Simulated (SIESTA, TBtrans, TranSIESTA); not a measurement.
## CO in line between two Ir chains as built, then relaxed: current against bias, fitted and tested on a withheld row

System: CO in line between two Ir chains as built, then relaxed, 12 Ir, 1 C and 1 O in the cell. Cell as run: a = 9.000, b = 9.000, c = 29.867 Å, angles 90.0, 90.0, 90.0°, 14 atoms.

Method: LDA, numerical atomic orbitals (DZP), PseudoDojo norm-conserving files converted to PSML; open system by non-equilibrium Green functions (SIESTA 5.4.2, TranSIESTA 5.4.2 and TBtrans 5.4.2). No spin polarisation was allowed, although thin structures of Ir can carry moments. Spin-orbit coupling is left out.

Current through one cell, both spins, from the zero-bias transmission.

Computed values, one withheld:

```csv
bias (V),current (μA)
0,0.0
0.25,16.1
0.5,32.4
0.75,48.8
1,65.6
1.25,?
1.5,100.4
```

Q: What current should the row at bias = 1.25 V hold? Fit a suitable law to the other rows.

**Law.** With a transmission fixed at zero bias and a window split evenly, the current is odd in the bias: the first term is the conductance and the next ones follow the change of the transmission across the window. In symbols, I = c1 V + c3 V³ + c5 V⁵, with current in μA.

**Fit.** Least squares on 5 rows gives c1 = 64.433, c3 = 1.1998 and c5 = -0.039385.

```csv
bias (V),computed,fit,computed − fit
0.25,16.1,16.13,-0.03
0.5,32.4,32.37,0.03
0.75,48.8,48.82,-0.02
1,65.6,65.59,0.01
1.5,100.4,100.40,0.00
```

In this fit the linear term is a conductance of 0.832 G₀ (G₀ = 77.48 μS).

**Prediction.** At bias = 1.25 V the law predicts 82.76 μA. The computed value is 82.8 μA, within one unit of its last digit of the prediction. The row lies between fitted rows, so this is an interpolation. The miss is of the size of the rounding of the printed values.

Measured cost of this study's runs, whether or not they are used above (TBtrans, transmission, LDA, Ir12CO, 14 atoms, k-mesh 1×1×2, basis DZP, transverse mesh 1×1): 6 runs, 2.5 s each, on 4 MPI ranks of Arm Neoverse V2, shared host.

Each time is that of one step. Some steps read the files of earlier runs, which need not all be listed here.

[Logs are printed without paths, hosts, clocks, repeated set-up lines and the standing remarks that a program may print on its own settings, such as how far it seeks lower states.]

[Hosts, paths, dates, database ids (printed as entryN), source tags and the programs' standing remarks are cut or masked in the printed files.]
